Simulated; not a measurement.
**V2CF2 monolayer: phonon inputs changed**

Which inputs matter for the phonons of V2CF2 monolayer, and which break the run?

Program: an electronic-structure code. Level of theory: DFT PBE, scalar-relativistic, plane waves, PAW; PAW set soft_1. Results are calculated unless marked as measured.

Most raw output is cut from this account.

### 1. The structure

The cell holds 5 atoms: 1 C, 2 V and 2 F. Its edges and angles: a = 2.986 Å, b = 2.986 Å, c = 33.200 Å, α = 90.0°, β = 90.0°, γ = 120.0°. Vacuum lies along c.

### 2. Modes at Γ

The cell comes from relaxations at this level that are not shown. The zone centre comes first: it holds the modes that light can see, as far as symmetry allows. No field response is asked, since the mesh shows no gap.

The input, input.yaml:

```yaml
crystal:
  lattice:
    - [2.986102731, 0.0, 0.0]
    - [-1.4930513655, 2.5860408234, 0.0]
    - [0.0, 0.0, 33.2]
  atoms:
    - { symbol: C, position: [0.0, 0.0, 0.3012048193] }
    - { symbol: V, position: [0.3333333333, 0.6666666667, 0.331912456] }
    - { symbol: V, position: [0.6666666667, 0.3333333333, 0.2704971826] }
    - { symbol: F, position: [0.6666666667, 0.3333333333, 0.3704953277] }
    - { symbol: F, position: [0.3333333333, 0.6666666667, 0.2319143109] }
  periodic: [true, true, false]
kpoints:
  mp_grid: { grid: [18, 18, 1] }
hamiltonian:
  xc: pbe
  pseudopotentials: { kind: paw, paw: { folder: soft_1 } }
scf:
  occupations: { method: methfessel_paxton, width: 0.2 }
output:
  eigenvalues: true
phonons:
  method: dfpt
```

Run with:

```bash
$ dft run input.yaml --threads 4 --pin off --max-ram 16384MiB --backend cpu --events-out ev --progress --plain --runs-dir out
```

Elapsed: 3.9 min, on 4 threads of Arm Neoverse V2, shared host; peak memory 2.4 GiB.

This run has no spin polarisation, although V can carry a moment.

Numbers from this step:

| Item | Value |
| --- | --- |
| gap on the k-mesh | 0 eV |
| sum-rule residual before enforcement | 7.34e-5 eV/Å² |
| point group | -3m |
| area per atom | 1.544 Å² |
| highest optical mode at the zone centre (no LO-TO term) | 759.0 cm⁻¹ |
| lowest optical zone-centre mode | 197.8 cm⁻¹ |

Patterns of degenerate modes are one choice out of their space. Modes at Γ, with each element's share of the kinetic energy:

```tsv
mode	frequency (cm⁻¹)	symmetry	C %	V %	F %
1	0.0	acoustic	8	67	25
2	0.0	acoustic	8	67	25
3	0.0	acoustic	8	67	25
4	197.8	Eg	0	11	89
5	197.8	Eg	0	11	89
6	219.9	Eu	1	24	75
7	219.9	Eu	1	24	75
8	272.5	Eg	0	89	11
9	272.5	Eg	0	89	11
10	292.2	A1g	0	41	59
11	453.4	A2u	0	26	74
12	525.1	A1g	0	59	41
13	634.7	A2u	92	7	1
14	759.0	Eu	91	9	0
15	759.0	Eu	91	9	0
```

Displacements in mode 4 (197.8 cm⁻¹), the largest set to 1:
```
C1   0.00  0.00  0.00
V2  -0.21  0.19  0.00
V3   0.21 -0.19  0.00
F4  -1.00  0.91  0.00
F5   1.00 -0.91  0.00
```

Displacements in mode 8 (272.5 cm⁻¹), the largest set to 1:
```
C1   0.00  0.00  0.00
V2  -0.31  1.00  0.00
V3   0.31 -1.00  0.00
F4   0.18 -0.56  0.00
F5  -0.18  0.56  0.00
```

Before it was imposed, the acoustic sum rule was missed by 7.3e-5 eV/Å². Small misses are needed for a sound result but don't prove that mesh and cutoff are converged. The lowest optical mode is real, 198 cm⁻¹.

### 3. Response at finite wavevector

Stability and thermal properties need the whole zone. Linear response on a 4×4×1 q mesh gives force constants as far as a supercell of that size would.

input.yaml: that of step 2 with these lines changed.

```diff
@@ -13,3 +13,3 @@
 kpoints:
-  mp_grid: { grid: [18, 18, 1] }
+  mp_grid: { grid: [20, 20, 1] }
 hamiltonian:
@@ -23 +23,10 @@
   method: dfpt
+  qmesh: [4, 4, 1]
+  temperatures: { t_max: 1000, t_step: 50 }
+  qpath:
+    path:
+      - [0.0, 0.0, 0.0]
+      - [0.5, 0.0, 0.0]
+      - [0.33333333, 0.33333333, 0.0]
+      - [0.0, 0.0, 0.0]
+    npoints: 10
```

It took 33 min on 4 threads; peak memory 5.9 GiB.

Numbers from this step:

* sum-rule residual before enforcement: 1.77e-5 eV/Å²
* lowest frequency on the path: 0 cm⁻¹
* highest frequency on the path or at a solved wavevector: 771.2 cm⁻¹
* mean frequency: 342.9 cm⁻¹
* highest optical mode at the zone centre (no LO-TO term): 759.2 cm⁻¹
* lowest mode on the q mesh (acoustic modes at Γ apart): 83.18 cm⁻¹
* zero-point energy per atom: 63.75 meV
* heat capacity at 300 K: 19.55 J/(mol atoms K)
* vibrational entropy at 300 K: 20.34 J/(mol atoms K)
* edges of the widest gap between branches, on path and mesh: 524.8, 634.1 cm⁻¹

Frequencies (cm⁻¹) solved at each irreducible wavevector; negative means imaginary. Frequencies by wavevector, by row:

```tsv
q in reciprocal lattice units	star	mode 1	mode 2	mode 3	mode 4	mode 13	mode 14	mode 15
0 0 0	1	0	0	0	197.8	634.8	759.2	759.2
0 0.25 0	6	97.6	103	166.9	203.7	638.5	762.9	763.2
0 -0.5 0	3	108.7	143.2	211.9	223.2	650.8	755.5	763.9
0.25 0.25 0	6	83.2	140.1	206.1	226.9	650.6	754.3	770.9
```

Symmetry leaves 4 wavevectors to solve. The lowest mode among them, the acoustic zeros apart, lies at q = (0.25, 0.25, 0) and is real, 83.2 cm⁻¹.

### 4. Test: SCF threshold 1e-05 eV

The change under test: SCF threshold 1e-05 eV. Left out, the threshold of a response run is 1e-10 eV or tighter, since second derivatives need a tighter ground state than energies do; the typed value is looser. Against the base run the input also has a 2×2×1 q mesh, a 18×18×1 k mesh and a cap on SCF iterations.

input.yaml: that of step 3 with these lines changed.

```diff
@@ -13,3 +13,3 @@
 kpoints:
-  mp_grid: { grid: [20, 20, 1] }
+  mp_grid: { grid: [18, 18, 1] }
 hamiltonian:
@@ -19,2 +19,4 @@
   occupations: { method: methfessel_paxton, width: 0.2 }
+  max_iter: 90
+  convergence: { dr2_threshold: 1.0e-05 }
 output:
@@ -23,3 +25,3 @@
   method: dfpt
-  qmesh: [4, 4, 1]
+  qmesh: [2, 2, 1]
   temperatures: { t_max: 1000, t_step: 50 }
```

It took 5 min on 4 threads; peak memory 2 GiB.

The run was cut off at the time limit after its SCF cycle had converged; no result of it is taken.

The program's message: “Warning: r”

The fault put into the input: an SCF threshold too loose for phonons.

### 5. Test: cold smearing 0.2 eV

The change under test: cold smearing 0.2 eV. Smearing changes how the states near the Fermi level or the gap screen a displacement. Against the base run the input also has a 2×2×1 q mesh and a 18×18×1 k mesh.

input.yaml: that of step 4 with these lines changed.

```diff
@@ -18,5 +18,3 @@
 scf:
-  occupations: { method: methfessel_paxton, width: 0.2 }
-  max_iter: 90
-  convergence: { dr2_threshold: 1.0e-05 }
+  occupations: { method: cold, width: 0.2 }
 output:
```

Elapsed: 5 min, on 4 threads; peak memory 2 GiB.

The run was cut off at the time limit after its SCF cycle had converged; no result of it is taken.

The program's message: “Warning: r”

### 6. Test: a typed displacement of 0.01 Å

The change under test: a typed displacement of 0.01 Å. A short step drowns in force noise and a long one picks up anharmonic terms. Against the base run the input also has finite displacements, to which this key belongs, in place of linear response, in the unit cell and a 18×18×1 k mesh.

input.yaml, the sections that differ from step 5:

```yaml
scf:
  occupations: { method: methfessel_paxton, width: 0.2 }
phonons:
  method: fd
  supercell: [1, 1, 1]
  amplitude: 0.01
# crystal, kpoints, hamiltonian, output: as in step 5
```

The job ended after 73 s (4 threads; peak memory 1 GiB; 4.7 min of CPU time).

This step gave:

```yaml
sum_rule_residual_before_enforcement: 0.002239 eV/Å²
highest_optical_mode_at_the_zone_centre_no_lo_to_term: 759.1 cm⁻¹
lowest_optical_zone_centre_mode: 197.9 cm⁻¹
```

Patterns of degenerate modes are one choice out of their space. Modes at Γ, with each element's share of the kinetic energy:

```tsv
mode	frequency (cm⁻¹)	symmetry	C %	V %	F %
1	0.0	acoustic	8	67	25
2	0.0	acoustic	8	67	25
3	0.0	acoustic	8	67	25
4	197.9	Eg	0	11	89
5	197.9	Eg	0	11	89
6	220.0	Eu	1	24	75
7	220.0	Eu	1	24	75
8	272.5	Eg	0	89	11
9	272.5	Eg	0	89	11
10	292.2	A1g	0	41	59
11	453.5	A2u	0	26	74
12	525.1	A1g	0	59	41
13	634.7	A2u	92	7	1
14	759.1	Eu	91	9	0
15	759.1	Eu	91	9	0
```

With finite displacements and a typed displacement of 0.01 Å in place of linear response, the modes at Γ move by up to 0.1 cm⁻¹.

### 7. Summary of results

| Quantity | Value |
| --- | --- |
| highest optical mode at the zone centre (no LO-TO term), base | 759 cm⁻¹ |
| lowest optical zone-centre mode, base | 198 cm⁻¹ |
| highest optical mode at the zone centre (no LO-TO term), a typed displacement of 0.01 Å | 759 cm⁻¹ |
| lowest optical zone-centre mode, a typed displacement of 0.01 Å | 198 cm⁻¹ |

What this shows: With SCF threshold 1e-05 eV the run was stopped at its time limit after 297 s, which says nothing on the setting. With cold smearing 0.2 eV the run was stopped at its time limit after 297 s, which says nothing on the setting. With finite displacements and a typed displacement of 0.01 Å in place of linear response, the modes at Γ move by up to 0.1 cm⁻¹. With no gap, or one that is small against the smearing, the frequencies hang on the k mesh and the smearing, most of all near Kohn anomalies. The phonon runs are without spin polarisation, although V often carries a moment. In a sheet or slab the interpolated bending branch near Γ is rough, since the rotational sum rule isn't imposed. The starting cell was built on a prototype and not taken from a measurement. These are harmonic frequencies at zero temperature: anharmonic shifts, linewidths and thermal expansion are left out.

[Logs are printed without paths, hosts, clocks, repeated set-up lines and the standing remarks that a program may print on its own settings, such as how far it seeks lower states.]

[Hosts, paths, dates, database ids (printed as entryN), source tags and the programs' standing remarks are cut or masked in the printed files.]
